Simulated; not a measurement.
# Te2As (built on the sites of a database entry of BiO2): phonon inputs changed, part 2 of 2

Wanted: the effect of changed and faulty phonon settings on Te2As (built on the sites of a database entry of BiO2).

DFT LDA, scalar-relativistic, plane waves, PAW.

So far, highest frequency on the path or at a solved wavevector (cm⁻¹): step 3 (response at finite wavevector) 108.

The structure was built from a prototype and need not be the compound's stable phase.

## Step 4: Test: the unrelaxed cell

The change under test: the unrelaxed cell. Away from rest the second derivatives are not those of a minimum. Against the base run the input also has a cap on SCF iterations.

File input.yaml:

```yaml
crystal:
  lattice:
    - [0.0, 3.23219, 3.23219]
    - [3.23219, 0.0, 3.23219]
    - [3.23219, 3.23219, 0.0]
  atoms:
    - { symbol: As, position: [0.0, 0.0, 0.0] }
    - { symbol: Te, position: [0.75, 0.75, 0.75] }
    - { symbol: Te, position: [0.25, 0.25, 0.25] }
kpoints:
  mp_grid: { grid: [10, 10, 10] }
hamiltonian:
  xc: lda
scf:
  occupations: { method: methfessel_paxton, width: 0.15 }
  max_iter: 90
output:
  eigenvalues: true
phonons:
  method: dfpt
  qmesh: [2, 2, 2]
  temperatures: { t_max: 1000, t_step: 50 }
  qpath:
    path:
      - [[0.0, 0.0, 0.0], [0.5, 0.0, 0.5], [0.625, 0.25, 0.625]]
      - [[0.375, 0.375, 0.75], [0.0, 0.0, 0.0], [0.5, 0.5, 0.5], [0.5, 0.25, 0.75], [0.5, 0.0, 0.5]]
    npoints: 10
```

Launch:

```sh
$ dft run input.yaml --threads 8 --pin off --max-ram 14336MiB --backend cpu --events-out ev --progress --plain --runs-dir out
```

Numbers of over 12 decimals in the logs are rounded to 6 here.

What it wrote:

```text
[...]
Crystal: 3 atoms, lattice volume = 67.534 Å³
Basis set: ecut = 420 eV, 1363 PW (Γ), exchange–correlation on 64×64×64 points (8 copies of the dense FFT grid, shifted against one another)
Bands: 29, of which v1, the nominal top of the filled ones, is band 24 counted from 1 (23 counted from 0)
Symmetry: 48 space group operations
k-points: 47 of 1000
[...]
SCF iter   1: F=—  HF=-18426.253014 eV  |F-HF|=—  |Δ(HF+E_count)|=         —  Δρ=6.62e-3  dr2=2.17e-2  ethr=1.77e-3  ⟨swp⟩=6.5  Hψ=5935  notcnv=0
[...]
SCF iter   8: F=-18426.243953 eV  HF=-18426.243953 eV  |F-HF|=7.28e-12  |Δ(HF+E_count)|=  1.09e-11  S|Δr|=    0.00e0  Δρ=2.67e-8  dr2=6.47e-13  ethr=1.00e-12  ⟨swp⟩=8.8  Hψ=6797  notcnv=0
SCF 1 converged in 8 iterations: F = -18426.243953 eV  dr2 = 6.47e-13
[...]
SCF converged after 8 iterations
[...]
Free energy (F): -18426.243953 eV
[...]
Internal energy: -18426.243902 eV  (E = F + TS)
E sigma→0 (E₀):  -18426.243940 eV
Entropy (-TS):   -0.000051 eV (-0.017 meV/atom)
Fermi energy:    13.885504 eV
[...]
--- Band table (eV; the first three rows and the last of 47) ---
  k-point 0: bands = [... 20 lower, 9.3092, 9.8010, 9.8010, 9.8010, 14.6933, 14.6933, 14.6933, 17.4872, ... 1 higher]
  k-point 1: bands = [... 20 lower, 9.0153, 10.1024, 10.1024, 10.9762, 14.5095, 14.5095, 14.5860, 18.0354, ... 1 higher]
  k-point 2: bands = [... 20 lower, 9.1494, 10.4181, 10.4181, 12.4447, 14.3962, 14.3962, 14.6671, 19.2848, ... 1 higher]
  k-point 46: bands = [... 20 lower, 10.5279, 10.7521, 13.9856, 14.9007, 15.6054, 16.1985, 16.3245, 20.0342, ... 1 higher]
[...]
ASR residual: 5.218e-5 → 0.000e0 eV/Å²; symmetrization residual: 5.710e-6 eV/Å²
  ASR residual per site (eV/Å²): 5.22e-5 1.35e-5 1.35e-5
  Γ frequencies (cm⁻¹): 0.00 0.00 0.00 117.66 117.66 117.66 144.07 144.07 144.07
--- Phonons (arbitrary-q DFPT): 3 irreducible q on the 2×2×2 mesh ---
[...]
interpolated dispersion: 62 rows × 9 modes
[...]
```

Wall time 40 s (8 threads of Arm Neoverse V1, shared host); peak memory 1.6 GiB.

The run finished. A setting was moved off its sound value on purpose, so it serves as a test and not as the result.

The fault put into the input: phonons at the unrelaxed input cell.

## Step 5: Test: Fermi-Dirac smearing 0.25 eV

The change under test: Fermi-Dirac smearing 0.25 eV. Smearing changes how the states near the Fermi level or the gap screen a displacement.

input.yaml, the sections that differ from step 4:

```yaml
crystal:
  lattice:
    - [0.0, 3.4682328996, 3.4682328996]
    - [3.4682328996, 0.0, 3.4682328996]
    - [3.4682328996, 3.4682328996, 0.0]
  atoms:
    - { symbol: As, position: [0.0, 0.0, 0.0] }
    - { symbol: Te, position: [0.75, 0.75, 0.75] }
    - { symbol: Te, position: [0.25, 0.25, 0.25] }
scf:
  occupations: { method: fermi_dirac, width: 0.25 }
# kpoints, hamiltonian, output, phonons: as in step 4
```

What it wrote:

```text
band count auto-derived: 31 (N_el = 47.0; filled up to band 24; 29 by the electrons, moments and atoms)
[...]
Crystal: 3 atoms, lattice volume = 83.436 Å³
Basis set: ecut = 420 eV, 1639 PW (Γ), exchange–correlation on 72×72×72 points (8 copies of the dense FFT grid, shifted against one another)
Bands: 31, of which v1, the nominal top of the filled ones, is band 24 counted from 1 (23 counted from 0)
Symmetry: 48 space group operations
k-points: 47 of 1000
[...]
SCF iter   1: F=—  HF=-18427.235827 eV  |F-HF|=—  |Δ(HF+E_count)|=         —  Δρ=6.18e-3  dr2=4.68e-2  ethr=1.77e-3  ⟨swp⟩=7.5  Hψ=6617  notcnv=0
[...]
SCF iter   8: F=-18427.220278 eV  HF=-18427.220278 eV  |F-HF|=7.28e-12  |Δ(HF+E_count)|=  1.82e-11  Δρ=2.22e-8  dr2=2.34e-13  ethr=1.00e-12  ⟨swp⟩=6.9  Hψ=6858  notcnv=0
SCF 1 converged in 8 iterations: F = -18427.220278 eV  dr2 = 2.34e-13
[...]
SCF converged after 8 iterations
Free energy (F): -18427.220278 eV
[...]
Internal energy: -18426.872116 eV  (E = F + TS)
E sigma→0 (E₀):  -18427.046197 eV
Entropy (-TS):   -0.348162 eV (-116.054 meV/atom)
Fermi energy:    10.031573 eV
[...]
--- Band table (eV; the first three rows and the last of 47) ---
  k-point 0: bands = [... 20 lower, 6.5735, 6.9489, 6.9489, 6.9489, 11.0454, 11.0454, 11.0454, 14.3109, ... 3 higher]
  k-point 1: bands = [... 20 lower, 6.3311, 7.1931, 7.1931, 7.8311, 10.9401, 10.9614, 10.9614, 14.6923, ... 3 higher]
  k-point 2: bands = [... 20 lower, 6.0758, 7.4532, 7.4532, 8.9365, 10.9030, 10.9266, 10.9266, 15.6245, ... 3 higher]
  k-point 46: bands = [... 20 lower, 7.2356, 7.3641, 10.6889, 10.8326, 11.2846, 11.8794, 12.0812, 15.8744, ... 3 higher]
[...]
ASR residual: 1.993e-4 → 0.000e0 eV/Å²; symmetrization residual: 5.789e-6 eV/Å²
  ASR residual per site (eV/Å²): 1.99e-4 1.28e-4 1.28e-4
  Γ frequencies (cm⁻¹): 0.00 0.00 0.00 36.43 36.43 36.43 82.24 82.24 82.24
--- Phonons (arbitrary-q DFPT): 3 irreducible q on the 2×2×2 mesh ---
[...]
interpolated dispersion: 62 rows × 9 modes
[...]
```

Wall time 57 s (8 threads); peak memory 1.9 GiB.

Numbers from this step:

```
sum-rule residual before enforcement                    : 1.99e-4 eV/Å²
lowest frequency on the path                            : -61.91 cm⁻¹
highest frequency on the path or at a solved wavevector : 102.7 cm⁻¹
highest optical mode at the zone centre (no LO-TO term) : 82.24 cm⁻¹
lowest optical zone-centre mode                         : 36.43 cm⁻¹
lowest mode on the q mesh (acoustic modes at Γ apart)   : -61.91 cm⁻¹
```

Frequencies (cm⁻¹) solved at each irreducible wavevector; negative means imaginary. Frequencies by wavevector, by row:

```csv
q in reciprocal lattice units,star,mode 1,mode 2,mode 3,mode 4,mode 5,mode 6,mode 7,mode 8,mode 9
0 0 0,1,0,0,0,36.4,36.4,36.4,82.2,82.2,82.2
0 0 -0.5,4,-48.9,-36,-36,31.5,31.5,50.6,50.6,70.7,85
0 -0.5 -0.5,3,-61.9,-61.9,-58.4,34.7,34.7,50.8,90.3,90.3,102.7
```

Patterns of degenerate modes are one choice out of their space. Modes at Γ, with each element's share of the kinetic energy:

| mode | frequency (cm⁻¹) | symmetry | As % | Te % |
| --- | --- | --- | --- | --- |
| 1 | 0.0 | acoustic | 23 | 77 |
| 2 | 0.0 | acoustic | 23 | 77 |
| 3 | 0.0 | acoustic | 23 | 77 |
| 4 | 36.4 | T1u | 77 | 23 |
| 5 | 36.4 | T1u | 77 | 23 |
| 6 | 36.4 | T1u | 77 | 23 |
| 7 | 82.2 | T2g | 0 | 100 |
| 8 | 82.2 | T2g | 0 | 100 |
| 9 | 82.2 | T2g | 0 | 100 |

Displacements in mode 6 (36.4 cm⁻¹), the largest set to 1:
```
As1  0.22  1.00 -0.65
Te2 -0.07 -0.29  0.19
Te3 -0.07 -0.29  0.19
```

Displacements in mode 7 (82.2 cm⁻¹), the largest set to 1:
```
As1  0.00  0.00  0.00
Te2 -0.06 -0.06  1.00
Te3  0.06  0.06 -1.00
```

With Fermi-Dirac smearing 0.25 eV the modes on the same q mesh, paired by rank, move by up to 13.7 cm⁻¹.

Between step 3 and this run (occupations Fermi-Dirac and smearing width 0.25 eV) the value for the highest frequency on the path or at a solved wavevector moves from 108 cm⁻¹ to 103 cm⁻¹ (-5 %).

## Step 6: Outcome

```
highest optical mode at the zone centre (no LO-TO term), base                         : 84.5 cm⁻¹
lowest optical zone-centre mode, base                                                 : 50.1 cm⁻¹
highest optical mode at the zone centre (no LO-TO term), Fermi-Dirac smearing 0.25 eV : 82.2 cm⁻¹
lowest optical zone-centre mode, Fermi-Dirac smearing 0.25 eV                         : 36.4 cm⁻¹
```

Of the tests that ran, the largest move (86.1 cm⁻¹) comes with the unrelaxed cell. With the unrelaxed cell the modes on the same q mesh, paired by rank, move by up to 86.1 cm⁻¹, and the result is not to be trusted. With Fermi-Dirac smearing 0.25 eV the modes on the same q mesh, paired by rank, move by up to 13.7 cm⁻¹. The base run itself has imaginary modes: it ran to its end, but the structure is not a minimum. With no gap, or one that is small against the smearing, the frequencies hang on the k mesh and the smearing, most of all near Kohn anomalies. The phonon runs are without spin polarisation, although the cell has an odd electron count. Spin-orbit coupling is left out, which can matter for the heavy elements here. A phonon run warned that its eigensolver left some bands unconverged in a pass. The starting cell was built on a prototype and not taken from a measurement, so the phase need not exist. These are harmonic frequencies at zero temperature: anharmonic shifts, linewidths and thermal expansion are left out.

[Logs are printed without paths, hosts, clocks, repeated set-up lines and the standing remarks that a program may print on its own settings, such as how far it seeks lower states.]

[Hosts, paths, dates, database ids (printed as entryN), source tags and the programs' standing remarks are cut or masked in the printed files.]
